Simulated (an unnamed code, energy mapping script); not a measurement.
# VSe2 in a distorted CdI2 structure: exchange couplings from total energies

Aim: the exchange couplings of VSe2 in a distorted CdI2 structure from the energies of a few collinear orders, and the ordering temperature that they give.

Method: PBE with U = 3.2 eV on V d, ortho-atomic projectors; plane waves, U on orthogonalised atomic orbitals unless named otherwise, collinear spin, no spin–orbit coupling, in the unnamed code.

## 1. The starting structure

The structure is monoclinic, space group C2/m (No. 12). Conventional cell: a = 5.783 Å, b = 3.563 Å, c = 5.842 Å, α = 90.00°, β = 90.55°, γ = 90.00°. Nearest to V lie 6 Se at 2.47 to 2.54 Å. Nearest to Se lie 3 V at 2.47 to 2.54 Å. CdI2 prototype, lattice guessed from radii. Farther neighbours and most contacts between anions are not listed.

This cell was built for the study (CdI2 prototype, lattice guessed from radii), not taken from an experiment; the compound need not form in this structure.

The cell was relaxed beforehand in the unnamed code under PBE with U = 2.56 eV on V d, ortho-atomic projectors, D3(BJ) dispersion, from parallel moments.

A Hubbard U penalises fractional filling of the shell. It raises the cost of virtual hops to the neighbours, so couplings that rest on such hops usually weaken.

## 2. A first run with parallel moments

One run in the crystal's own cell, under PBE with U = 3.04 eV on V d, ortho-atomic projectors, shows which elements keep a moment. Transition or f elements with 0.3 μB or more enter the spin model; moments induced on other atoms do not.

Contents of input.yaml:

```yaml
crystal:
  lattice:
    - [3.394713549, -0.096970505, -0.014241321]
    - [-1.781383727, 3.085389861, 0.0]
    - [-0.02349802, -0.01356684, 5.842105324]
  atoms:
    - { symbol: V, position: [0.0, 0.0, 0.0], spin: 2.0 }
    - { symbol: Se, position: [0.335651161, 0.66782558, 0.262683634] }
    - { symbol: Se, position: [0.664348839, 0.33217442, 0.737316366] }
magnetization:
  spin_polarized: true
kpoints:
  mp_grid: { grid: [9, 9, 5] }
hamiltonian:
  xc: pbe
  hubbard:
    sites: [{ species: V, l: d, u_eff: 3.04 }]
    projectors: ortho-atomic
scf:
  occupations: { method: fermi_dirac, width: 0.05 }
output:
  eigenvalues: true
```

On the command line:

```bash
$ dft run input.yaml --threads 4 --pin off --max-ram 8192MiB --backend cpu --events-out ev --progress --plain --runs-dir out
```

Numbers of over 12 decimals in the logs are rounded to 6 here.

The log of the run:

```text
Engine: dft, aarch64-unknown-linux-gnu
Pseudopotentials: kind: paw
Pseudopotential: V, paw, valence charge 13, recommended cutoff 420 eV (normal), V.paw
Pseudopotential: Se, paw, valence charge 16, recommended cutoff 420 eV (normal), Se.paw
Functional definition: PBE
  parameter kappa = 0.804
  parameter beta = 0.066725
  exchange = pbe_x(kappa = kappa, mu = beta*pi^2/3)
  correlation = pbe_c(beta = beta)
Crystal: 3 atoms, lattice volume = 60.180 Å³
Basis set: ecut = 420 eV, 1171 PW (Γ)
Bands: 29, of which v1, the nominal top of the filled ones, is band 23 counted from 1 (22 counted from 0)
Symmetry: 4 space group operations
Space group: C2/m (ITA 12), of the structure as read, at distance tolerance 3.9e-5 Å
Magnetic group: BNS 12.58 (UNI 65), of the structure as read, at distance tolerance 3.9e-5 Å
k-points: 115 of 405
Non-local potential: V, projectors of the file, l = 0: 3, l = 1: 2, l = 2: 3, l = 3: 1
Non-local potential: Se, projectors of the file, l = 0: 2, l = 1: 2, l = 2: 3, l = 3: 1
PAW form: soft (Blöchl's): semilocal exchange-correlation on the pseudo side does not see the compensation charge
PAW one-centre angular grid: V, 590 points (default); XC on 64 Gauss nodes
PAW one-centre angular grid: Se, 590 points (default); XC on 64 Gauss nodes
Initial density: superposition of atomic densities (chi_scale 0.1, normalization cell, long waves kept (reshape's long-wave potential 0.05 eV rms))
Starting moments: Σ|m| = 2 μB on 1 of 3 sites
Initial wavefunctions: pseudopotential atomic-orbital guess
Functional: x = pbe(κ = 0.804, μ = 0.219515), c = pbe(β = 0.066725)
SCF iter   1: F=—  HF=-13851.628125 eV  |F-HF|=—  |Δ(HF+E_count)|=         —  Δρ=9.76e-2 (↑9.76e-2 ↓4.89e-2)  dr2=2.90e1  dr2_m=4.65e-1  M=2.230 μB ∫|m|=3.082 μB  β_m=1.00  ethr=3.10e-3  ⟨swp⟩=5.6  Hψ=24205  notcnv=0
preconditioner: auto → Kerker (q_TF=auto, 2.599 Å⁻¹)  [metal: Δε(μ)=0.007 eV  Ē_g=8.380 eV  σ=0.050 eV  W_gap=0.04  n_scr=22 (ndim 8)  ℏωp=19.7 eV  f_vac=0.007  D(μ)=2.73/eV (n_scr^D=22)]
spin=Collinear: Kerker preconditioning applied to the charge; magnetization (m = ρ↑ − ρ↓) channel mixes plain (no charge-response kernel on spin).
SCF iter   2: F=—  HF=-13850.042136 eV  |F-HF|=—  |Δ(HF+E_count)|=    1.59e0  Δρ=4.82e-2 (↑4.82e-2 ↓2.10e-2)  dr2=2.09e0  dr2_m=4.09e-1  M=1.265 μB ∫|m|=2.639 μB  β_m=0.30  ethr=3.10e-3  ⟨swp⟩=3.0  Hψ=13431  notcnv=0  defer=240
SCF iter   3: F=—  HF=-13849.866846 eV  |F-HF|=—  |Δ(HF+E_count)|=   1.75e-1  Δρ=2.21e-2 (↑2.21e-2 ↓1.75e-2)  dr2=1.86e0  dr2_m=9.78e-2  M=1.384 μB ∫|m|=2.793 μB  β_m=1.00  ethr=3.10e-3  ⟨swp⟩=2.0  Hψ=8556  notcnv=0  defer=220
[...]
SCF 1 converged in 20 iterations: F = -13849.714585 eV  dr2 = 3.25e-8
[...]
Starting moments: Σ|m| = 2 μB on 1 of 3 sites; this step starts from the density that it was given
[...]
spin=Collinear: Kerker preconditioning applied to the charge; magnetization (m = ρ↑ − ρ↓) channel mixes plain (no charge-response kernel on spin).
[...]
SCF 2 converged in 6 iterations: F = -13849.714585 eV  dr2 = 9.62e-10
an SCF from another whole filling of 1 corrected shell (2 electrons), with the run's symmetry operations kept, reached no lower state that the run goes on to. This is no proof of a minimum. Whole fillings of corrected shells: 1 of 1 tried, 0 with no close
Symmetry: 2 space group operations
k-points: 203 of 405
[...]
spin=Collinear: Kerker preconditioning applied to the charge; magnetization (m = ρ↑ − ρ↓) channel mixes plain (no charge-response kernel on spin).
[...]
an SCF along what the orbitals of the run's state read of its open shells (or to have them read: on a GPU, or by another smearing), with 2 of the crystal's symmetry operations given up (203 k-points in place of 115), reached no lower state that the run goes on to. This is no proof of a minimum
SCF converged after 20 iterations
Magnetization: 1.2299 μB (23.1149 up, 21.8851 down)
Absolute magnetization: 2.2886 μB (∫|ρ↑−ρ↓|, with the PAW one-centre terms)
Spin contamination: 0.2620 ħ² per cell (⟨S²⟩ above its minimum at these occupations)
Per-site moments (μB) at R_I (Å): [(1.512898, 1.018926), (-0.186457, 1.018926), (-0.186457, 1.018926)]
Free energy (F): -13849.714585 eV
Harris-Foulkes:  -13849.714585 eV  (|F-HF|=2.55e-10)
Internal energy: -13849.707863 eV  (E = F + TS)
E sigma→0 (E₀):  -13849.711224 eV
Entropy (-TS):   -0.006722 eV (-2.241 meV/atom)
Fermi energy:    10.525819 eV
--- Per-component energies (eV) ---
  E_band       = -915.861846
  E_kinetic    = 572.629466
  E_local      = -5811.040831  (includes V_loc(G=0)·N_el)
  E_nonlocal   = -1235.927706
  E_hartree    = 2840.473419
  E_xc         = -339.107688
  E_vxc        = -361.997181  (∫ρ·V_xc dr)
  E_hubbard    = 2.526250  (on-site DFT+U / exact-exchange correction)
  E_vhub       = -0.607009  (the Hubbard potential's part of the band-sum identity)
  E_paw        = -4935.611727  (= ΣΔE_a)
  E_vpaw       = 240.133805  (= ΣTr[D̂ρ^β])
  E_aug_tail   = -0.000920  (compensation charges beyond the density's cutoff)
  E_ewald      = -4943.648127
  E_smearing   = -0.006722  (= −TS)
  E_closure    = 0.000000  (closes the sum)
  Σ components = -13849.714585   (vs F -13849.714585, Δ=0.00e0)
--- Band table (eV; the first three rows and the last of 230) ---
  k-point 0 ↑: bands = [... 19 lower, 8.7583, 9.2958, 10.6561, 11.1522, 11.3099, 11.6834, 13.5163, 13.6323, ... 2 higher]
  k-point 1 ↑: bands = [... 19 lower, 8.7539, 9.2921, 9.8139, 11.1906, 11.2602, 11.5758, 13.6601, 13.7883, ... 2 higher]
  k-point 2 ↑: bands = [... 19 lower, 8.3554, 8.7645, 9.2865, 11.0149, 11.2992, 11.4254, 13.8752, 14.0285, ... 2 higher]
  k-point 114 ↓: bands = [... 19 lower, 7.9093, 8.7277, 9.2825, 12.4231, 13.2681, 13.5476, 13.9978, 14.7675, ... 2 higher]
Occupation matrices written to <dir>
```

It took 98 s on 4 threads of Arm Neoverse V1, shared host; peak memory 1.9 GiB.

Reading the cycles: dr2 is the Hartree energy of the density residual (eV), the measure of convergence; HF is the Harris–Foulkes estimate of the energy, which meets the free energy F at convergence.

Spin moment in the sphere by atom:

```csv
atom,spin moment in the sphere (μB)
V1,1.51
Se2,-0.19
Se3,-0.19
```

The run ends ferromagnetic; V carries the moments.

## 3. One set of occupation matrices for all orders

A corrected shell can settle in several orbital fillings. One parallel run, with an occupation width a fifth wider than the orders use, therefore is to supply the occupation matrices. All orders start from them.

Edit input.yaml of step 2 so:

```diff
@@ -16,6 +16,6 @@
   hubbard:
-    sites: [{ species: V, l: d, u_eff: 3.04 }]
+    sites: [{ species: V, l: d, u_eff: 3.2 }]
     projectors: ortho-atomic
 scf:
-  occupations: { method: fermi_dirac, width: 0.05 }
+  occupations: { method: fermi_dirac, width: 0.06 }
 output:
```

The log of the run:

```text
[...]
Crystal: 3 atoms, lattice volume = 60.180 Å³
Basis set: ecut = 420 eV, 1171 PW (Γ)
Bands: 29, of which v1, the nominal top of the filled ones, is band 23 counted from 1 (22 counted from 0)
Symmetry: 4 space group operations
[...]
k-points: 115 of 405
[...]
Starting moments: Σ|m| = 2 μB on 1 of 3 sites
[...]
SCF iter   1: F=—  HF=-13851.444001 eV  |F-HF|=—  |Δ(HF+E_count)|=         —  Δρ=9.78e-2 (↑9.78e-2 ↓4.75e-2)  dr2=2.85e1  dr2_m=4.93e-1  M=2.247 μB ∫|m|=3.117 μB  β_m=1.00  ethr=3.10e-3  ⟨swp⟩=5.5  Hψ=24130  notcnv=0
[...]
SCF iter  26: F=-13849.584230 eV  HF=-13849.584230 eV  |F-HF|=2.86e-9  |Δ(HF+E_count)|=   1.67e-7  Δρ=2.18e-6 (↑2.18e-6 ↓6.87e-7)  dr2=5.67e-9  dr2_m=3.89e-10  M=1.242 μB ∫|m|=2.347 μB  ethr=7.54e-11  ⟨swp⟩=1.1  Hψ=19559  notcnv=0
SCF 1 converged in 26 iterations: F = -13849.584230 eV  dr2 = 5.67e-9
[...]
SCF 2 converged in 6 iterations: F = -13849.584230 eV  dr2 = 9.23e-10
[...]
Symmetry: 2 space group operations
k-points: 203 of 405
[...]
SCF converged after 26 iterations
an eigenvalue changed by more than its tolerance at an iteration that met the thresholds in force, so the SCF went on 2 times, its first undamped step at iteration 24: the last check found none over its tolerance
Magnetization: 1.2417 μB (23.1209 up, 21.8791 down)
Absolute magnetization: 2.3220 μB (∫|ρ↑−ρ↓|, with the PAW one-centre terms)
[...]
Per-site moments (μB) at R_I (Å): [(1.534026, 1.018926), (-0.190059, 1.018926), (-0.190059, 1.018926)]
Free energy (F): -13849.584230 eV
[...]
Internal energy: -13849.573146 eV  (E = F + TS)
E sigma→0 (E₀):  -13849.578688 eV
Entropy (-TS):   -0.011084 eV (-3.695 meV/atom)
Fermi energy:    10.507816 eV
[...]
--- Band table (eV; the first three rows and the last of 230) ---
  k-point 0 ↑: bands = [... 19 lower, 8.6920, 9.1673, 10.7523, 11.1580, 11.3130, 11.6869, 13.5217, 13.6392, ... 2 higher]
  k-point 1 ↑: bands = [... 19 lower, 8.6887, 9.1636, 9.8491, 11.1939, 11.3252, 11.5795, 13.6655, 13.7950, ... 2 higher]
  k-point 2 ↑: bands = [... 19 lower, 8.3610, 8.6977, 9.1578, 11.0184, 11.3807, 11.4294, 13.8804, 14.0348, ... 2 higher]
  k-point 114 ↓: bands = [... 19 lower, 7.9201, 8.7314, 9.2880, 12.4690, 13.3458, 13.6261, 14.0676, 14.8022, ... 2 higher]
Occupation matrices written to <dir>
```

Elapsed: 1.7 min, on 4 threads; peak memory 1.9 GiB; 6.4 min of CPU time.

Numbers from this step:

| Property | Result |
| --- | --- |
| final state | ferromagnetic |
| electrons in the corrected shells | 3.717 e |
| largest moment | 1.534 μB |

## 4. Order 1: parallel, cell A of 6 atoms

Each cell gets its own parallel run on the same mesh, so that most of the mesh error cancels in the differences.

Contents of input.yaml:

```yaml
crystal:
  lattice:
    - [-1.781383727, 3.085389861, 0.0]
    - [-5.008043371, -2.891448851, 0.028482642]
    - [3.371215529, -0.110537345, 5.827864003]
  atoms:
    - { symbol: V, position: [0.5, 0.5, 0.0], spin: 2.0 }
    - { symbol: V, position: [0.0, 0.0, 0.0], spin: 2.0 }
    - { symbol: Se, position: [0.131341816, 0.463516237, 0.262683634] }
    - { symbol: Se, position: [0.631341817, 0.963516237, 0.262683634] }
    - { symbol: Se, position: [0.868658184, 0.536483763, 0.737316366] }
    - { symbol: Se, position: [0.368658184, 0.036483763, 0.737316366] }
magnetization:
  spin_polarized: true
kpoints:
  mp_grid: { grid: [8, 5, 8] }
hamiltonian:
  xc: pbe
  hubbard:
    sites:
      - { species: V, l: d, u_eff: 3.2 }
      - { site: 0, l: d, u_eff: 3.2, starting_ns: [{ spin: up, occupation_matrix: v1_major }, { spin: down, occupation_matrix: v1_minor }] }
      - { site: 1, l: d, u_eff: 3.2, starting_ns: [{ spin: up, occupation_matrix: v1_major }, { spin: down, occupation_matrix: v1_minor }] }
    projectors: ortho-atomic
    occupation_matrices:
      v1_major:
        matrix:
          - [0.313, -0.057, -0.033, 0.065, 0.113]
          - [-0.057, 0.649, 0.022, -0.031, -0.175]
          - [-0.033, 0.022, 0.623, -0.139, -0.031]
          - [0.065, -0.031, -0.139, 0.51, 0.156]
          - [0.113, -0.175, -0.031, 0.156, 0.69]
      v1_minor:
        matrix:
          - [0.102, 0.012, 0.007, -0.004, -0.006]
          - [0.012, 0.26, 0.013, 0.012, 0.119]
          - [0.007, 0.013, 0.246, 0.105, 0.012]
          - [-0.004, 0.012, 0.105, 0.165, -0.004]
          - [-0.006, 0.119, 0.012, -0.004, 0.16]
scf:
  occupations: { method: fermi_dirac, width: 0.05 }
output:
  eigenvalues: true
  write_density: true
  write_potential: true
  elf: true
  volumetric_format: npy
```

The log of the run:

```text
Warning: crystal.symmetry: narrowed to the stabiliser of the occupation matrices — unitary ops 8 → 4; lowered by the specified shells (site 0, l: d), (site 1, l: d); largest admitted image defect 2.2e-16, smallest excluded 8.0e-4 — at a rounding scale rather than a splitting's, so precision (not physics) most likely lowered the group: (i) a fixed point transcribed at too few decimals — re-emit the block at full precision (to 7 decimals or more, rounded to nearest) from a symmetrised source (a converged report's `n_mat` / `n_mat_spinor`) (of a frozen-density pass: in the run whose state it reads); [rest of the remark cut]
[...]
Crystal: 6 atoms, lattice volume = 120.359 Å³
Basis set: ecut = 420 eV, 2333 PW (Γ)
Bands: 57, of which v1, the nominal top of the filled ones, is band 45 counted from 1 (44 counted from 0)
Symmetry: 4 space group operations
k-points: 162 of 320
[...]
Starting moments: Σ|m| = 4 μB on 2 of 6 sites
[...]
SCF iter   1: F=—  HF=-27703.565861 eV  |F-HF|=—  |Δ(HF+E_count)|=         —  Δρ=8.95e-2 (↑8.95e-2 ↓5.71e-2)  dr2=5.77e1  dr2_m=5.74e-1  M=4.080 μB ∫|m|=5.623 μB  β_m=1.00  ethr=3.10e-3  ⟨swp⟩=6.0  Hψ=61974  notcnv=0  defer=29
[...]
SCF iter  18: F=-27699.157993 eV  HF=-27699.157993 eV  |F-HF|=8.34e-9  |Δ(HF+E_count)|=   2.15e-7  Δρ=4.78e-6 (↑4.78e-6 ↓1.24e-6)  dr2=2.81e-8  dr2_m=6.01e-9  M=2.500 μB ∫|m|=4.717 μB  ethr=6.76e-11  ⟨swp⟩=1.0  Hψ=51403  notcnv=0
SCF 1 converged in 18 iterations: F = -27699.157993 eV  dr2 = 2.81e-8
[...]
SCF converged after 18 iterations
Magnetization: 2.5003 μB (46.2501 up, 43.7499 down)
Absolute magnetization: 4.6660 μB (∫|ρ↑−ρ↓|, with the PAW one-centre terms)
[...]
Per-site moments (μB) at R_I (Å): [(1.541501, 1.018926), (1.541501, 1.018926), (-0.190602, 1.018926), (-0.190602, 1.018926), (-0.190602, 1.018926), (-0.190602, 1.018926)]
Free energy (F): -27699.157993 eV
[...]
Internal energy: -27699.141268 eV  (E = F + TS)
E sigma→0 (E₀):  -27699.149630 eV
Entropy (-TS):   -0.016725 eV (-2.788 meV/atom)
Fermi energy:    10.522556 eV
[...]
--- Specified on-site occupations, and those of the state reported ---
  electrons in the specified blocks: 7.4360 specified, 7.4348 found
  site 0 (l=d) ↑: largest change of an orbital's occupation 0.0049; electrons 2.7850 specified, 2.7895 found; spectral distance 0.0042
[...]
site 0 (l=d) ↓: largest change of an orbital's occupation 0.0025; electrons 0.9330 specified, 0.9279 found; spectral distance 0.0028
[...]
--- Band table (eV; the first three rows and the last of 324) ---
  k-point 0 ↑: bands = [... 41 lower, 9.1690, 9.3715, 9.6112, 10.7385, 10.8688, 11.1595, 11.3122, 11.6199, ... 8 higher]
  k-point 1 ↑: bands = [... 41 lower, 9.1674, 9.2906, 9.5133, 10.3216, 10.8815, 11.2605, 11.2646, 11.6270, ... 8 higher]
  k-point 2 ↑: bands = [... 41 lower, 9.1013, 9.1636, 9.3191, 9.4825, 10.9053, 11.1428, 11.3382, 11.5339, ... 8 higher]
  k-point 161 ↓: bands = [... 41 lower, 8.8821, 9.4484, 9.5963, 11.9192, 11.9597, 13.4613, 13.5800, 13.8208, ... 8 higher]
Occupation matrices written to <dir>
```

Elapsed: 71 s, on 4 threads; peak memory 1.8 GiB; 4.5 min of CPU time.

Spin moment in the sphere by atom:

```csv
atom,spin moment in the sphere (μB)
V1,1.54
V2,1.54
Se3,-0.19
Se4,-0.19
Se5,-0.19
Se6,-0.19
```

The run ends ferromagnetic.

Spin density in the ac plane at fractional y = 0.000, with atoms of V and Se within 0.2 Å of it.

Ten even steps from '0' (-0.1 e/Å³) to '9' (2.0 e/Å³), each cell a mean:
```
74210000000246
31000000000013
10000000000011
00000000000000
00000000000000
00000000000000
00000000000000
00000000000000
00000000000000
00000000000000
00000000000000
00000000000000
00000000000000
00000000000000
00000000000000
00000000000000
00000000000000
00000000000000
00000000000000
00000000000000
11000000000000
22100000000001
65310000000124
97420000000247
```
Columns run along a (3.6 Å), rows up along c (6.7 Å). Atoms in or near the plane, at fractional coordinates: V at (0.00, 0.00), Se at (0.63, 0.26), Se at (0.37, 0.74).

ELF in the ac plane at fractional y = 0.000, with atoms of V and Se within 0.2 Å of it. It is the smooth field of the valence electrons, not physical close to the nuclei.

Values, 24 rows by 14 columns, each cell a mean:
```
0.73 0.73 0.60 0.29 0.17 0.23 0.28 0.28 0.24 0.17 0.22 0.53 0.72 0.74
0.70 0.55 0.32 0.22 0.35 0.47 0.51 0.51 0.45 0.29 0.20 0.38 0.61 0.72
0.35 0.24 0.27 0.50 0.66 0.69 0.69 0.69 0.68 0.54 0.27 0.21 0.33 0.43
0.19 0.34 0.60 0.75 0.77 0.73 0.72 0.76 0.78 0.72 0.48 0.22 0.15 0.15
0.37 0.63 0.77 0.79 0.70 0.59 0.59 0.72 0.79 0.78 0.63 0.34 0.18 0.17
0.57 0.74 0.79 0.70 0.45 0.28 0.36 0.65 0.78 0.78 0.64 0.35 0.19 0.26
0.63 0.76 0.78 0.63 0.34 0.24 0.38 0.69 0.79 0.75 0.56 0.25 0.15 0.29
0.65 0.77 0.80 0.71 0.55 0.53 0.66 0.79 0.78 0.67 0.39 0.13 0.11 0.31
0.63 0.77 0.83 0.82 0.79 0.79 0.82 0.81 0.72 0.51 0.20 0.07 0.09 0.28
0.50 0.72 0.81 0.85 0.86 0.85 0.82 0.70 0.49 0.23 0.08 0.04 0.07 0.18
0.26 0.50 0.68 0.78 0.78 0.73 0.60 0.35 0.17 0.09 0.08 0.08 0.08 0.10
0.12 0.22 0.37 0.50 0.49 0.37 0.22 0.12 0.14 0.23 0.33 0.31 0.21 0.13
0.16 0.09 0.09 0.11 0.10 0.09 0.15 0.33 0.54 0.70 0.76 0.73 0.60 0.38
0.33 0.13 0.06 0.04 0.07 0.19 0.42 0.68 0.79 0.84 0.85 0.83 0.78 0.64
0.51 0.21 0.07 0.07 0.21 0.49 0.71 0.81 0.83 0.83 0.83 0.84 0.82 0.75
0.56 0.26 0.10 0.14 0.42 0.67 0.79 0.79 0.70 0.61 0.65 0.77 0.81 0.76
0.55 0.26 0.13 0.26 0.58 0.75 0.79 0.66 0.42 0.30 0.44 0.69 0.79 0.75
0.49 0.24 0.19 0.40 0.68 0.78 0.78 0.56 0.31 0.26 0.47 0.73 0.79 0.74
0.36 0.19 0.20 0.43 0.70 0.79 0.79 0.64 0.49 0.50 0.67 0.79 0.78 0.67
0.18 0.14 0.16 0.31 0.61 0.76 0.78 0.74 0.71 0.73 0.77 0.76 0.63 0.38
0.29 0.31 0.23 0.20 0.40 0.64 0.72 0.72 0.71 0.72 0.70 0.54 0.31 0.21
0.65 0.65 0.50 0.27 0.22 0.40 0.55 0.59 0.59 0.55 0.42 0.25 0.28 0.47
0.75 0.75 0.69 0.42 0.18 0.21 0.30 0.33 0.32 0.26 0.18 0.31 0.58 0.72
0.69 0.74 0.73 0.46 0.17 0.15 0.18 0.19 0.18 0.15 0.19 0.50 0.72 0.73
```
Columns run along a (3.6 Å), rows up along c (6.7 Å). Atoms in or near the plane, at fractional coordinates: V at (0.00, 0.00), Se at (0.63, 0.26), Se at (0.37, 0.74).

(Part 1 of 2 ends here.)

[Logs and program files are shortened in this print: banners, set-up blocks, solver, clock and traceback lines can be left out without a mark of their own.]

[Logs are printed without paths, hosts, clocks, repeated set-up lines and the standing remarks that a program may print on its own settings, such as how far it seeks lower states.]

[Hosts, paths, dates, database ids (printed as entryN), source tags and the programs' standing remarks are cut or masked in the printed files.]

[Where a cell is said to come from a database of computed structures, the database is the Materials Project.]
